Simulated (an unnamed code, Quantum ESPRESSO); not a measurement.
# Band offsets of the GaP/AlP(110) superlattice, 5 + 5 layers, a = 5.51 Å, part 3 of 8

How do the band edges meet in the GaP/AlP(110) superlattice, 5 + 5 layers, a = 5.51 Å?

Quantum ESPRESSO 7.5; plane-wave DFT, PBE, GBRV ultrasoft pseudopotentials; geometry and cross-check by the unnamed code with PAW datasets.

So far. Step 3 (Ground state of bulk GaP): The run needed 10 iterations to bring the estimated error under 1e-07 Ry.

**4. Band structure of bulk GaP**

The density is frozen and the levels are solved along a path.

Contents of a.bands.in:

```
&control
  prefix = 'a.bands'
  outdir = './out'
  pseudo_dir = './pseudo'
  calculation = 'bands'
/
&system
  ibrav = 0
  nat = 4
  ntyp = 2
  ecutwfc = 40
  ecutrho = 200
  occupations = 'smearing'
  smearing = 'fd'
  degauss = 0.002
  nbnd = 32
/
&electrons
  conv_thr = 1e-07
  mixing_beta = 0.5
  electron_maxstep = 120
/
ATOMIC_SPECIES
  Ga  69.7230  ga_pbe_v1.4.uspp.F.UPF
  P   30.9738  p_pbe_v1.5.uspp.F.UPF
CELL_PARAMETERS angstrom
  5.51000000000000 0.00000000000000 0.00000000000000
  0.00000000000000 3.89615836433788 0.00000000000000
  0.00000000000000 0.00000000000000 3.89615836433788
ATOMIC_POSITIONS crystal
  Ga  0.000000000000 0.000000000000 0.000000000000
  P   0.250000000000 0.500000000000 0.000000000000
  Ga  0.500000000000 0.500000000000 0.500000000000
  P   0.750000000000 0.000000000000 0.500000000000
K_POINTS crystal_b
6
  0.0000000000 0.0000000000 0.0000000000 20
  1.0000000000 0.0000000000 0.0000000000 1
  0.0000000000 0.0000000000 0.0000000000 20
  0.5000000000 0.0000000000 0.5000000000 1
  0.0000000000 0.0000000000 0.0000000000 20
  0.0000000000 0.5000000000 0.5000000000 1
```

Launch:

```sh
$ cp -r out/a.save out/a.bands.save
$ cp out/a.xml out/a.bands.xml
$ OMP_NUM_THREADS=1 mpirun -n 8 pw.x -nk 8 -in a.bands.in > a.bands.out
```

The log of the run:

```text
[banner, memory and clock lines left out]
Program PWSCF v.7.5 starts

          URL

     Atomic positions and unit cell read from directory:
     ./out/a.bands.save/

     Found identity + ( -0.5000 -0.5000 -0.5000) symmetry
     This is a supercell, fractional translations are disabled
     Message from routine setup:
     using ibrav=0 with symmetry is DISCOURAGED, use correct ibrav instead

     G-vector sticks info

     bravais-lattice index     =            0
     lattice parameter (alat)  =      10.4124  a.u.
     unit-cell volume          =     564.4447 (a.u.)^3
     number of atoms/cell      =            4
     number of atomic types    =            2
     number of electrons       =        48.00
     number of Kohn-Sham states=           32
     kinetic-energy cutoff     =      40.0000  Ry
     charge density cutoff     =     200.0000  Ry
     Exchange-correlation=  SLA  PW   PBX  PBC
                           (   1   4   3   4   0   0   0)

     celldm(1)=  10.412391  celldm(2)=   0.000000  celldm(3)=   0.000000
     celldm(4)=   0.000000  celldm(5)=   0.000000  celldm(6)=   0.000000

     crystal axes: (cart. coord. in units of alat)
               a(1) = (   1.000000   0.000000   0.000000 )
               a(2) = (   0.000000   0.707107   0.000000 )
               a(3) = (   0.000000   0.000000   0.707107 )

     reciprocal axes: (cart. coord. in units 2 pi/alat)
               b(1) = (  1.000000  0.000000  0.000000 )
               b(2) = (  0.000000  1.414214  0.000000 )
               b(3) = (  0.000000  0.000000  1.414214 )

     PseudoPot. # 1 for Ga read from file:
     ./pseudo/ga_pbe_v1.4.uspp.F.UPF
     Pseudo is Ultrasoft + core correction, Zval = 19.0
     Generated by new atomic code, or converted to UPF format
     Using radial grid of  871 points,  6 beta functions with:
                l(1) =   0
                l(2) =   0
                l(3) =   1
                l(4) =   1
                l(5) =   2
                l(6) =   2
     Q(r) pseudized with  8 coefficients,  rinner =    1.250   1.250   1.250
                                                       1.250   1.250

     PseudoPot. # 2 for P  read from file:
     ./pseudo/p_pbe_v1.5.uspp.F.UPF
     Pseudo is Ultrasoft + core correction, Zval =  5.0
     Generated by new atomic code, or converted to UPF format
     Using radial grid of  903 points,  6 beta functions with:
                l(1) =   0
                l(2) =   0
                l(3) =   1
                l(4) =   1
                l(5) =   2
                l(6) =   2
     Q(r) pseudized with  8 coefficients,  rinner =    1.300   1.300   1.300
                                                       1.300   1.300

     atomic species   valence    mass     pseudopotential
     Ga               19.00    69.72300     Ga( 1.00)
     P                 5.00    30.97380     P ( 1.00)

      8 Sym. Ops. (no inversion) found

   Cartesian axes

     site n.     atom                  positions (alat units)
         1        Ga     tau(   1) = (   0.0000000   0.0000000   0.0000000  )
         2        P      tau(   2) = (   0.2500000   0.3535534   0.0000000  )
         3        Ga     tau(   3) = (   0.5000000   0.3535534   0.3535534  )
         4        P      tau(   4) = (   0.7500000   0.0000000   0.3535534  )

     number of k points=    63  Fermi-Dirac smearing, width (Ry)=  0.0020
                       cart. coord. in units 2pi/alat
        k(    1) = (   0.0000000   0.0000000   0.0000000), wk =   0.0317460
        k(    2) = (   0.0500000   0.0000000   0.0000000), wk =   0.0317460
        k(    3) = (   0.1000000   0.0000000   0.0000000), wk =   0.0317460
        k(    4) = (   0.1500000   0.0000000   0.0000000), wk =   0.0317460
        k(    5) = (   0.2000000   0.0000000   0.0000000), wk =   0.0317460
        k(    6) = (   0.2500000   0.0000000   0.0000000), wk =   0.0317460
        k(    7) = (   0.3000000   0.0000000   0.0000000), wk =   0.0317460
        k(    8) = (   0.3500000   0.0000000   0.0000000), wk =   0.0317460
        k(    9) = (   0.4000000   0.0000000   0.0000000), wk =   0.0317460
        k(   10) = (   0.4500000   0.0000000   0.0000000), wk =   0.0317460
        k(   11) = (   0.5000000   0.0000000   0.0000000), wk =   0.0317460
        k(   12) = (   0.5500000   0.0000000   0.0000000), wk =   0.0317460
        k(   13) = (   0.6000000   0.0000000   0.0000000), wk =   0.0317460
        k(   14) = (   0.6500000   0.0000000   0.0000000), wk =   0.0317460
        k(   15) = (   0.7000000   0.0000000   0.0000000), wk =   0.0317460
        k(   16) = (   0.7500000   0.0000000   0.0000000), wk =   0.0317460
        k(   17) = (   0.8000000   0.0000000   0.0000000), wk =   0.0317460
        k(   18) = (   0.8500000   0.0000000   0.0000000), wk =   0.0317460
        k(   19) = (   0.9000000   0.0000000   0.0000000), wk =   0.0317460
        k(   20) = (   0.9500000   0.0000000   0.0000000), wk =   0.0317460
        k(   21) = (   1.0000000   0.0000000   0.0000000), wk =   0.0317460
        k(   22) = (   0.0000000   0.0000000   0.0000000), wk =   0.0317460
        k(   23) = (   0.0250000   0.0000000   0.0353553), wk =   0.0317460
        k(   24) = (   0.0500000   0.0000000   0.0707107), wk =   0.0317460
        k(   25) = (   0.0750000   0.0000000   0.1060660), wk =   0.0317460
        k(   26) = (   0.1000000   0.0000000   0.1414214), wk =   0.0317460
        k(   27) = (   0.1250000   0.0000000   0.1767767), wk =   0.0317460
        k(   28) = (   0.1500000   0.0000000   0.2121320), wk =   0.0317460
        k(   29) = (   0.1750000   0.0000000   0.2474874), wk =   0.0317460
        k(   30) = (   0.2000000   0.0000000   0.2828427), wk =   0.0317460
        k(   31) = (   0.2250000   0.0000000   0.3181981), wk =   0.0317460
        k(   32) = (   0.2500000   0.0000000   0.3535534), wk =   0.0317460
        k(   33) = (   0.2750000   0.0000000   0.3889087), wk =   0.0317460
        k(   34) = (   0.3000000   0.0000000   0.4242641), wk =   0.0317460
        k(   35) = (   0.3250000   0.0000000   0.4596194), wk =   0.0317460
        k(   36) = (   0.3500000   0.0000000   0.4949747), wk =   0.0317460
        k(   37) = (   0.3750000   0.0000000   0.5303301), wk =   0.0317460
        k(   38) = (   0.4000000   0.0000000   0.5656854), wk =   0.0317460
        k(   39) = (   0.4250000   0.0000000   0.6010408), wk =   0.0317460
        k(   40) = (   0.4500000   0.0000000   0.6363961), wk =   0.0317460
        k(   41) = (   0.4750000   0.0000000   0.6717514), wk =   0.0317460
        k(   42) = (   0.5000000   0.0000000   0.7071068), wk =   0.0317460
        k(   43) = (   0.0000000   0.0000000   0.0000000), wk =   0.0317460
[...]
8.8790   8.9346  12.0040  12.0290  12.0290  12.0535  15.5109  15.5351

          k = 0.5000 0.0000 0.7071 (  2388 PWs)   bands (ev):

   -86.6854 -86.6853 -86.6853 -86.6852 -86.6849 -86.6849  -7.2012  -7.2012
    -7.1046  -7.1045  -7.1045  -7.1045  -7.0295  -7.0294  -7.0294  -7.0293
    -2.9899  -2.9898   0.8489   0.8489   6.2282   6.2282   6.2283   6.2283
     8.8738   8.8738  12.0257  12.0258  12.0258  12.0258  15.5164  15.5164

          k = 0.0000 0.0000 0.0000 (  2429 PWs)   bands (ev):

   -86.6860 -86.6858 -86.6858 -86.6853 -86.6853 -86.6847  -7.2355  -7.1273
    -7.1273  -7.1272  -7.0680  -7.0677  -7.0677  -7.0364  -7.0362  -7.0165
    -4.9569  -2.1321   0.6936   4.7291   4.7291   7.2985   7.2986   7.2986
     8.8553   9.0242   9.1513  11.1966  11.1966  11.1968  15.9673  16.9857

          k = 0.0000 0.0354 0.0354 (  2447 PWs)   bands (ev):

   -86.6860 -86.6858 -86.6858 -86.6855 -86.6855 -86.6850  -7.2352  -7.1282
    -7.1269  -7.1268  -7.0690  -7.0683  -7.0665  -7.0364  -7.0362  -7.0167
    -4.9464  -2.1302   0.6977   4.7042   4.7080   7.1793   7.2676   7.2678
     8.9710   9.0732   9.2008  11.1656  11.2391  11.2392  16.0237  16.8749

          k = 0.0000 0.0707 0.0707 (  2439 PWs)   bands (ev):

   -86.6860 -86.6858 -86.6857 -86.6854 -86.6853 -86.6851  -7.2340  -7.1309
    -7.1259  -7.1258  -7.0700  -7.0698  -7.0648  -7.0368  -7.0358  -7.0173
    -4.9150  -2.1246   0.7100   4.6337   4.6484   6.8915   7.1794   7.1796
     9.2164   9.2453   9.3452  11.0783  11.3622  11.3623  16.1860  16.5880

          k = 0.0000 0.1061 0.1061 (  2439 PWs)   bands (ev):

   -86.6860 -86.6858 -86.6857 -86.6854 -86.6853 -86.6851  -7.2322  -7.1351
    -7.1242  -7.1241  -7.0723  -7.0707  -7.0629  -7.0375  -7.0352  -7.0182
    -4.8628  -2.1158   0.7295   4.5285   4.5602   6.5276   7.0444   7.0445
     9.4439   9.5736   9.5781  10.9511  11.5552  11.5554  16.1867  16.4622

          k = 0.0000 0.1414 0.1414 (  2433 PWs)   bands (ev):

   -86.6859 -86.6857 -86.6855 -86.6854 -86.6854 -86.6851  -7.2299  -7.1408
    -7.1218  -7.1217  -7.0755  -7.0713  -7.0608  -7.0385  -7.0344  -7.0196
    -4.7902  -2.1046   0.7547   4.4029   4.4557   6.1315   6.8756   6.8758
     9.7429   9.8719   9.9036  10.8133  11.8050  11.8051  15.7776  16.1772

          k = 0.0000 0.1768 0.1768 (  2415 PWs)   bands (ev):

   -86.6858 -86.6857 -86.6853 -86.6853 -86.6851 -86.6851  -7.2273  -7.1475
    -7.1188  -7.1187  -7.0792  -7.0717  -7.0585  -7.0398  -7.0334  -7.0211
    -4.6977  -2.0922   0.7838   4.2707   4.3473   5.7213   6.6855   6.6857
    10.1003  10.1359  10.2257  10.7340  12.0990  12.0992  15.3819  15.6484

          k = 0.0000 0.2121 0.2121 (  2407 PWs)   bands (ev):

   -86.6857 -86.6856 -86.6853 -86.6853 -86.6851 -86.6850  -7.2244  -7.1551
    -7.1154  -7.1153  -7.0830  -7.0720  -7.0561  -7.0415  -7.0322  -7.0229
    -4.5857  -2.0796   0.8141   4.1446   4.2454   5.3052   6.4840   6.4842
    10.1479  10.5033  10.6212  10.8232  12.4271  12.4273  15.0452  15.1087

          k = 0.0000 0.2475 0.2475 (  2419 PWs)   bands (ev):

   -86.6857 -86.6856 -86.6854 -86.6854 -86.6852 -86.6851  -7.2218  -7.1633
    -7.1115  -7.1114  -7.0865  -7.0723  -7.0538  -7.0434  -7.0309  -7.0247
    -4.4551  -2.0681   0.8425   4.0350   4.1582   4.8872   6.2790   6.2792
    10.0132  10.9385  10.9837  11.0430  12.7815  12.7816  14.5620  14.5744

          k = 0.0000 0.2828 0.2828 (  2421 PWs)   bands (ev):

   -86.6858 -86.6856 -86.6853 -86.6853 -86.6852 -86.6852  -7.2196  -7.1717
    -7.1073  -7.1072  -7.0895  -7.0724  -7.0518  -7.0456  -7.0295  -7.0264
    -4.3065  -2.0590   0.8659   3.9502   4.0917   4.4699   6.0762   6.0764
     9.8435  11.0785  11.3855  11.4682  13.1562  13.1563  14.0064  14.0687

          k = 0.0000 0.3182 0.3182 (  2415 PWs)   bands (ev):

   -86.6856 -86.6854 -86.6854 -86.6853 -86.6853 -86.6852  -7.2182  -7.1802
    -7.1028  -7.1027  -7.0914  -7.0725  -7.0503  -7.0480  -7.0279  -7.0276
    -4.1408  -2.0531   0.8813   3.8966   4.0502   4.0551   5.8799   5.8802
     9.6726  11.0637  11.7933  11.8431  13.5329  13.5468  13.5470  13.6456

          k = 0.0000 0.3536 0.3536 (  2414 PWs)   bands (ev):

   -86.6856 -86.6854 -86.6854 -86.6854 -86.6853 -86.6851  -7.2177  -7.1886
    -7.0982  -7.0981  -7.0921  -7.0726  -7.0505  -7.0498  -7.0281  -7.0264
    -3.9593  -2.0510   0.8867   3.6443   3.8783   4.0361   5.6936   5.6938
     9.5119  10.9465  11.9942  12.0180  13.3100  13.4545  13.9502  13.9503

          k = 0.0000 0.3889 0.3889 (  2430 PWs)   bands (ev):

   -86.6857 -86.6856 -86.6855 -86.6855 -86.6853 -86.6852  -7.2182  -7.1966
    -7.0936  -7.0935  -7.0914  -7.0725  -7.0531  -7.0503  -7.0277  -7.0249
    -3.7634  -2.0531   0.8813   3.2393   3.8966   4.0502   5.5196   5.5198
     9.3668  10.7588  11.7933  11.8430  13.5329  13.6457  14.3636  14.3637

          k = 0.0000 0.4243 0.4243 (  2416 PWs)   bands (ev):

   -86.6857 -86.6855 -86.6855 -86.6853 -86.6852 -86.6850  -7.2197  -7.2042
    -7.0894  -7.0890  -7.0889  -7.0724  -7.0556  -7.0517  -7.0265  -7.0234
    -3.5549  -2.0590   0.8659   2.8424   3.9501   4.0917   5.3599   5.3601
     9.2404  10.5341  11.3855  11.4682  14.0064  14.0688  14.7850  14.7851

          k = 0.0000 0.4596 0.4596 (  2418 PWs)   bands (ev):

   -86.6857 -86.6855 -86.6855 -86.6854 -86.6851 -86.6850  -7.2219  -7.2111
    -7.0865  -7.0846  -7.0845  -7.0723  -7.0582  -7.0537  -7.0248  -7.0219
    -3.3363  -2.0681   0.8425   2.4562   4.0349   4.1582   5.2161   5.2163
     9.1350  10.2972  10.9386  11.0429  14.5620  14.5745  15.2124  15.2125

          k = 0.0000 0.4950 0.4950 (  2410 PWs)   bands (ev):

   -86.6857 -86.6855 -86.6854 -86.6854 -86.6850 -86.6849  -7.2245  -7.2174
    -7.0829  -7.0805  -7.0804  -7.0720  -7.0605  -7.0560  -7.0230  -7.0206
    -3.1112  -2.0796   0.8141   2.0846   4.1445   4.2455   5.0894   5.0896
     9.0519  10.0642  10.5034  10.6211  15.1088  15.1472  15.6432  15.6433

          k = 0.0000 0.5303 0.5303 (  2402 PWs)   bands (ev):

   -86.6856 -86.6855 -86.6854 -86.6852 -86.6851 -86.6849  -7.2273  -7.2228
    -7.0791  -7.0768  -7.0767  -7.0717  -7.0626  -7.0584  -7.0212  -7.0194
    -2.8845  -2.0922   0.7839   1.7332   4.2706   4.3474   4.9807   4.9809
     8.9925   9.8450  10.1003  10.2256  15.6484  15.7376  16.0738  16.0739

          k = 0.0000 0.5657 0.5657 (  2408 PWs)   bands (ev):

   -86.6856 -86.6855 -86.6855 -86.6854 -86.6850 -86.6850  -7.2300  -7.2273
    -7.0754  -7.0737  -7.0735  -7.0712  -7.0645  -7.0607  -7.0197  -7.0184
    -2.6638  -2.1047   0.7548   1.4098   4.4027   4.4558   4.8908   4.8911
     8.9573   9.6459   9.7430   9.8718  16.1773  16.3110  16.4980  16.4981

          k = 0.0000 0.6010 0.6010 (  2398 PWs)   bands (ev):

   -86.6855 -86.6854 -86.6853 -86.6853 -86.6849 -86.6849  -7.2323  -7.2309
    -7.0722  -7.0711  -7.0710  -7.0707  -7.0659  -7.0629  -7.0183  -7.0176
    -2.4603  -2.1158   0.7296   1.1258   4.5284   4.5602   4.8203   4.8206
     8.9469   9.4440   9.4708   9.5735  16.6783  16.8366  16.9039  16.9040

          k = 0.0000 0.6364 0.6364 (  2410 PWs)   bands (ev):

   -86.6857 -86.6855 -86.6855 -86.6853 -86.6849 -86.6849  -7.2341  -7.2335
    -7.0699  -7.0697  -7.0693  -7.0691  -7.0671  -7.0648  -7.0174  -7.0171
    -2.2900  -2.1246   0.7101   0.8978   4.6335   4.6485   4.7697   4.7699
     8.9608   9.2164   9.3227   9.3452  17.1282  17.2673  17.2674  17.2679

          k = 0.0000 0.6718 0.6718 (  2414 PWs)   bands (ev):

   -86.6857 -86.6856 -86.6855 -86.6855 -86.6849 -86.6848  -7.2353  -7.2351
    -7.0690  -7.0682  -7.0681  -7.0680  -7.0677  -7.0664  -7.0168  -7.0167
    -2.1739  -2.1302   0.6978   0.7469   4.7040   4.7081   4.7392   4.7394
     8.9954   9.0732   9.2008   9.2072  17.4858  17.5401  17.5401  17.5498

          k = 0.0000 0.7071 0.7071 (  2372 PWs)   bands (ev):

   -86.6855 -86.6854 -86.6853 -86.6853 -86.6846 -86.6846  -7.2356  -7.2356
    -7.0679  -7.0679  -7.0677  -7.0677  -7.0676  -7.0675  -7.0166  -7.0165
    -2.1322  -2.1322   0.6937   0.6937   4.7290   4.7290   4.7292   4.7292
     9.0242   9.0242   9.1513   9.1513  17.6464  17.6464  17.6464  17.6464

     XML data file, pseudopotentials, collected wavefunctions

```

This step gave:

| Quantity | Value |
| --- | --- |
| valence top, on the run's zero | 7.299 eV |
| conduction bottom, on the run's zero | 8.855 eV |
| gap by band count | 1.557 eV |

Band numbers count within the set of bands kept for display; the cell holds two formula units, so the X point along 001 folds onto the zone centre. The electronic bands at the labelled points (eV, zero at the Fermi level, which the smearing puts inside the gap; v1 is the highest filled band, c1 the lowest empty one):

```
  point     v4     v3     v2     v1    c1    c2    c3    c4
      L  -1.86  -1.86  -1.86  -1.86  0.79  0.79  3.94  3.94
halfway  -3.89  -2.73  -1.42  -1.42  1.26  1.68  3.94  3.94
      Γ  -3.36  -0.79  -0.79  -0.79  0.77  0.94  1.06  3.11
halfway  -4.21  -4.05  -2.39  -2.39  1.43  2.86  3.91  3.93
      X  -3.36  -3.36  -3.36  -3.36  0.94  0.94  1.06  1.06
```

**5. Electrostatic potential of bulk GaP**

plot_num = 11 writes the bare and Hartree potential, whose mean serves as the common reference.

Contents of a.pot.in:

```
&inputpp
  prefix = 'a'
  outdir = './out'
  filplot = 'a.pot.dat'
  plot_num = 11
/
```

Launch:

```sh
$ OMP_NUM_THREADS=1 mpirun -n 8 pp.x -in a.pot.in > a.pot.out
```

The log of the run:

```text
[banner, memory and clock lines left out]
Program POST-PROC v.7.5 starts

          URL

     ./out/a.save/

     IMPORTANT: XC functional enforced from input :
     Exchange-correlation= PBE
                           (   1   4   3   4   0   0   0)
     Any further DFT definition will be discarded
     Please, verify this is what you really want

     Check: negative core charge=   -0.000001

     Calling punch_plot, plot_num =  11
     Writing data to file  a.pot.dat
     Message from routine chdens:
     namelist plot not found or invalid, exiting
```

Electrostatic potential energy of an electron; zero at the Fermi level, which the smearing puts inside the gap. Table of potential energy, planar mean by z:

z (Å), potential energy, planar mean (eV) and a bar from the least value:
```
     0.00      -9.95 
     0.22      -8.80 ####
     0.32      -7.50 ########
     0.54      -4.13 ##################
     0.76      -1.38 ###########################
     0.87      -0.70 #############################
     1.08      -0.70 #############################
     1.30      -2.55 #######################
     1.41      -4.13 ##################
     1.62      -7.50 ########
     1.84      -9.65 #
     1.95      -9.95 
     2.16      -8.80 ####
     2.38      -5.87 #############
     2.49      -4.13 ##################
     2.71      -1.38 ###########################
     2.92      -0.49 ##############################
     3.03      -0.70 #############################
     3.25      -2.55 #######################
     3.46      -5.87 #############
     3.57      -7.50 ########
     3.79      -9.65 #
```

**6. Macroscopic average of bulk GaP**

average.x takes the planar mean and smooths it over a window of one repeat.

Contents of a.avg.in:

```
1
a.pot.dat
1.0
40
3
7.3626722468
```

Launch:

```sh
$ OMP_NUM_THREADS=1 average.x < a.avg.in > a.avg.out
```

The log of the run:

```text
[banner, memory and clock lines left out]
Program AVERAGE v.7.5 starts

          URL

     Reading header from file  a.pot.dat
     Reading data from file  a.pot.dat
     Output written to file avg.dat

[...]
```

Read from the output:

- average.x's running mean over the crystal, on the run's own zero: 2.997 eV
- mean potential by an exact Fourier window over the crystal, on the run's own zero: 2.997 eV

Electrostatic potential energy of an electron; zero at the Fermi level, which the smearing puts inside the gap; window 3.8962 Å. Table of potential energy, running mean by z:

```
z (Å)  potential energy, running mean (eV)
 0.00                                -4.96
 0.10                                -4.97
 0.19                                -4.99
 0.29                                -5.02
 0.39                                -5.05
 0.49                                -5.09
 0.58                                -5.13
 0.68                                -5.16
 0.78                                -5.19
 0.88                                -5.20
 1.07                                -5.20
 1.17                                -5.19
 1.27                                -5.16
 1.36                                -5.13
 1.46                                -5.09
 1.56                                -5.05
 1.66                                -5.02
 1.75                                -4.99
 1.85                                -4.97
 1.95                                -4.96
 2.05                                -4.97
 2.14                                -4.99
 2.24                                -5.02
 2.34                                -5.05
 2.44                                -5.09
 2.53                                -5.13
 2.63                                -5.16
 2.73                                -5.19
 2.92                                -5.21
 3.02                                -5.20
 3.12                                -5.19
 3.21                                -5.16
 3.31                                -5.13
 3.41                                -5.09
 3.51                                -5.05
 3.60                                -5.02
 3.70                                -4.99
 3.80                                -4.97
```

In a crystal the running mean should be flat; that of average.x keeps a ripple of 0.24 eV. The line-up therefore uses an exact Fourier window on the same potential.

(Continued in part 4 of 8.)

[Logs are printed without paths, hosts, clocks, repeated set-up lines and the standing remarks that a program may print on its own settings, such as how far it seeks lower states.]

[Hosts, paths, dates, database ids (printed as entryN), source tags and the programs' standing remarks are cut or masked in the printed files.]

[Maps of the electrostatic potential energy from the unnamed code leave out the sawtooth potential of an applied field or a dipole correction, so their vacuum need not be flat; planar profiles and work functions include it.]
